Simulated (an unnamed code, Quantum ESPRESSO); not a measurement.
# Evanescent states of KZnF3, cubic perovskite type, lattice constant set to 3.946 Å, part 2 of 2

Wanted: the complex band structure of KZnF3, cubic perovskite type, lattice constant set to 3.946 Å, as for a tunnel barrier.

Quantum ESPRESSO 7.5; plane-wave DFT, LDA, GBRV ultrasoft pseudopotentials; cross-check by the unnamed code with PAW datasets.

So far. Step 2 (SCF with pw.x): The run needed 9 iterations to bring the estimated error under 1e-09 Ry.

## Step 6: The same in the unnamed code (continued)

K across = (0, 0) in the cell's reciprocal vectors. The Re kz of states that move upwards, channel 1 by energy, zero at the highest filled level of the SCF mesh:

| energy (eV) | Re kz of states that move upwards, channel 1 (Å⁻¹) |
| --- | --- |
| -1.92 | 0.448 |
| -1.44 | - |
| -0.96 | - |
| -0.48 | - |
| -0.24 | - |
| 0.00 | - |
| 0.24 | - |
| 0.72 | - |
| 1.20 | - |
| 1.68 | - |
| 2.16 | - |
| 2.64 | - |
| 2.88 | - |
| 3.36 | - |
| 3.84 | - |
| 4.32 | 0.239 |
| 4.80 | 0.350 |
| 5.28 | 0.442 |
| 5.76 | 0.529 |
| 6.00 | 0.572 |
| 6.48 | 0.665 |
| 6.96 | - |
| 7.44 | - |

K across = (1/2, 0) in the cell's reciprocal vectors; values within 0.0025 1/Å of each other count once, columns are sorted by size at each energy, a dash where no further value was kept. The Im kz of the slowest decaying states by energy, zero at the highest filled level of the SCF mesh:

| energy (eV) | decay 1 (Å⁻¹) | decay 2 (Å⁻¹) | decay 3 (Å⁻¹) |
| --- | --- | --- | --- |
| -1.92 | 0.149 | 0.357 | - |
| -1.68 | 0.293 | 0.528 | 0.601 |
| -1.44 | 0.404 | 0.638 | 0.706 |
| -1.20 | 0.480 | 0.721 | 0.771 |
| -0.96 | 0.539 | 0.788 | 0.815 |
| -0.72 | 0.588 | 0.844 | 0.848 |
| -0.48 | 0.629 | 0.872 | 0.892 |
| -0.24 | 0.665 | 0.889 | 0.931 |
| 0.00 | 0.0293 | 0.697 | 0.902 |
| 0.24 | 0.222 | 0.725 | 0.912 |
| 0.72 | 0.376 | 0.773 | 0.921 |
| 0.96 | 0.432 | 0.793 | 0.923 |
| 1.20 | 0.481 | 0.812 | 0.922 |
| 1.44 | 0.527 | 0.829 | 0.919 |
| 1.68 | 0.569 | 0.844 | 0.915 |
| 1.92 | 0.610 | 0.858 | 0.909 |
| 2.16 | 0.651 | 0.870 | 0.902 |
| 2.40 | 0.693 | 0.882 | 0.893 |
| 2.64 | 0.736 | 0.883 | 0.892 |
| 2.88 | 0.782 | 0.872 | 0.901 |
| 3.12 | 0.834 | 0.860 | 0.909 |
| 3.36 | 0.846 | 0.895 | 0.916 |
| 3.60 | 0.832 | 0.922 | 0.972 |
| 3.84 | 0.816 | 0.928 | 1.03 |
| 4.08 | 0.799 | 0.933 | 0.985 |
| 4.32 | 0.780 | 0.929 | 0.937 |
| 4.56 | 0.761 | 0.867 | 0.940 |
| 4.80 | 0.741 | 0.802 | 0.942 |
| 5.28 | 0.676 | 0.695 | 0.916 |
| 5.52 | 0.613 | 0.670 | 0.892 |
| 5.76 | 0.549 | 0.644 | 0.868 |
| 6.00 | 0.480 | 0.616 | 0.842 |
| 6.24 | 0.404 | 0.585 | 0.815 |
| 6.48 | 0.313 | 0.552 | 0.786 |
| 6.72 | 0.180 | 0.515 | 0.756 |
| 6.96 | 0.474 | 0.723 | 0.913 |
| 7.20 | 0.428 | 0.688 | 0.887 |
| 7.44 | 0.374 | 0.651 | 0.860 |

K across = (1/2, 1/2) in the cell's reciprocal vectors; values within 0.0025 1/Å of each other count once, columns are sorted by size at each energy, a dash where no further value was kept. Im kz of the slowest decaying states against energy, zero at the highest filled level of the SCF mesh:

| energy (eV) | decay 1 (Å⁻¹) | decay 2 (Å⁻¹) | decay 3 (Å⁻¹) |
| --- | --- | --- | --- |
| -1.92 | 0.408 | 0.562 | 0.636 |
| -1.68 | 0.249 | 0.549 | 0.849 |
| -1.44 | 0.360 | 0.631 | 0.956 |
| -1.20 | 0.432 | 0.689 | 1.02 |
| -0.96 | 0.487 | 0.734 | 1.07 |
| -0.72 | 0.531 | 0.772 | 1.11 |
| -0.48 | 0.568 | 0.803 | 1.14 |
| -0.24 | 0.598 | 0.831 | 1.16 |
| 0.00 | 0.0132 | 0.266 | 0.624 |
| 0.24 | 0.180 | 0.646 | 0.878 |
| 0.72 | 0.304 | 0.680 | 0.916 |
| 0.96 | 0.347 | 0.694 | 0.933 |
| 1.20 | 0.384 | 0.705 | 0.949 |
| 1.44 | 0.416 | 0.714 | 0.963 |
| 1.68 | 0.444 | 0.721 | 0.976 |
| 1.92 | 0.470 | 0.727 | 0.988 |
| 2.16 | 0.493 | 0.731 | 0.999 |
| 2.40 | 0.514 | 0.733 | 1.01 |
| 2.64 | 0.533 | 0.734 | 1.02 |
| 2.88 | 0.551 | 0.733 | 1.03 |
| 3.12 | 0.567 | 0.730 | 1.03 |
| 3.36 | 0.582 | 0.726 | 1.04 |
| 3.60 | 0.595 | 0.721 | 1.04 |
| 3.84 | 0.608 | 0.714 | 1.05 |
| 4.08 | 0.619 | 0.706 | 1.05 |
| 4.32 | 0.629 | 0.696 | 1.05 |
| 4.56 | 0.637 | 0.684 | 1.05 |
| 4.80 | 0.644 | 0.671 | 1.04 |
| 5.28 | 0.640 | 0.655 | 0.979 |
| 5.52 | 0.621 | 0.657 | 0.950 |
| 5.76 | 0.600 | 0.658 | 0.921 |
| 6.00 | 0.577 | 0.656 | 0.892 |
| 6.24 | 0.551 | 0.651 | 0.862 |
| 6.48 | 0.521 | 0.643 | 0.831 |
| 6.72 | 0.489 | 0.632 | 0.800 |
| 6.96 | 0.451 | 0.615 | 0.769 |
| 7.20 | 0.408 | 0.592 | 0.736 |
| 7.44 | 0.357 | 0.559 | 0.701 |

K across = (1/4, 0) in the cell's reciprocal vectors; values within 0.0025 1/Å of each other count once, columns are sorted by size at each energy, a dash where no further value was kept. Im kz of the slowest decaying states against energy, zero at the highest filled level of the SCF mesh:

| energy (eV) | decay 1 (Å⁻¹) | decay 2 (Å⁻¹) | decay 3 (Å⁻¹) |
| --- | --- | --- | --- |
| -1.92 | 0.187 | 0.307 | 0.564 |
| -1.68 | 0.344 | 0.498 | 0.654 |
| -1.44 | 0.437 | 0.615 | 0.710 |
| -1.20 | 0.504 | 0.702 | 0.749 |
| -0.96 | 0.556 | 0.771 | 0.777 |
| -0.72 | 0.597 | 0.798 | 0.828 |
| -0.48 | 0.283 | 0.627 | 0.814 |
| -0.24 | 0.412 | 0.647 | 0.824 |
| 0.00 | 0.531 | 0.645 | 0.831 |
| 0.24 | 0.638 | 0.834 | 0.930 |
| 0.72 | 0.723 | 0.829 | 0.950 |
| 0.96 | 0.762 | 0.821 | 0.960 |
| 1.20 | 0.799 | 0.808 | 0.972 |
| 1.44 | 0.790 | 0.836 | 0.986 |
| 1.68 | 0.766 | 0.872 | 0.969 |
| 1.92 | 0.738 | 0.908 | 0.945 |
| 2.16 | 0.707 | 0.923 | 0.945 |
| 2.40 | 0.674 | 0.904 | 0.985 |
| 2.64 | 0.640 | 0.887 | 1.03 |
| 2.88 | 0.604 | 0.871 | 1.03 |
| 3.12 | 0.568 | 0.856 | 1.03 |
| 3.36 | 0.530 | 0.840 | 1.03 |
| 3.60 | 0.490 | 0.825 | 1.01 |
| 3.84 | 0.447 | 0.808 | 0.981 |
| 4.08 | 0.401 | 0.792 | 0.958 |
| 4.32 | 0.348 | 0.774 | 0.936 |
| 4.56 | 0.285 | 0.755 | 0.914 |
| 4.80 | 0.203 | 0.736 | 0.892 |
| 5.28 | 0.695 | 0.847 | 0.976 |
| 5.52 | 0.672 | 0.823 | 0.968 |
| 5.76 | 0.648 | 0.798 | 0.960 |
| 6.00 | 0.623 | 0.772 | 0.951 |
| 6.24 | 0.597 | 0.745 | 0.942 |
| 6.48 | 0.569 | 0.716 | 0.933 |
| 6.72 | 0.539 | 0.684 | 0.923 |
| 6.96 | 0.506 | 0.650 | 0.912 |
| 7.20 | 0.471 | 0.612 | 0.900 |
| 7.44 | 0.0495 | 0.432 | 0.569 |

## Step 7: A check by hand

T falls as exp(−2κd). With κ = 0.424 1/Å, 10 Å of barrier pass exp(−2 × 0.424 × 10) = 2.1e-4 of that channel, interfaces aside.

## Step 8: Results

```json
{
 "gap on the SCF mesh": "3.83 eV",
 "smallest κ at mid-gap among the four k points, at the zone centre": "0.424 Å⁻¹",
 "peak of the smallest κ in the stop band at the zone centre": "0.516 Å⁻¹",
 "peak of the smallest κ in the stop band at (1/2, 0)": "0.845 Å⁻¹",
 "peak of the smallest κ in the stop band at (1/4, 0)": "0.797 Å⁻¹",
 "energy of the peak at the zone centre, over the highest filled level": "-0.24 eV",
 "peak at the zone centre by the unnamed code": "0.520 Å⁻¹"
}
```

**Reading.** With a gap of 3.83 eV on the mesh, the smallest κ at mid-gap among the four k points, at the zone centre is 0.424 Å⁻¹ (LDA, GBRV ultrasoft). For a barrier with the Fermi level at mid-gap the slowest state found, at the zone centre, loses a factor of ten in probability every 2.7 Å or so. Stop bands away from the zone centre are mostly wider than the gap, so their peaks can lie above the conduction bottom. At the zone centre pwcond's peak is 0.516 and the unnamed code's 0.520 1/Å, 1 % apart. A semilocal gap is too small, often by a third to a half and by more in narrow-gap crystals, so real barriers decay faster.

Measured cost of the runs behind these results (LDA, KZnF3, 5 atoms, k-mesh 6×6×6), on shared hosts:

| program | run | cutoff | hardware | wall time |
| --- | --- | --- | --- | --- |
| unnamed code | SCF and transmission | 420 eV | 2 threads of Intel Xeon 6975P-C (Granite Rapids) | 17 s |

[Logs are printed without paths, hosts, clocks, repeated set-up lines and the standing remarks that a program may print on its own settings, such as how far it seeks lower states.]

[Hosts, paths, dates, database ids (printed as entryN), source tags and the programs' standing remarks are cut or masked in the printed files.]

[Maps of the electrostatic potential energy from the unnamed code leave out the sawtooth potential of an applied field or a dipole correction, so their vacuum need not be flat; planar profiles and work functions include it.]
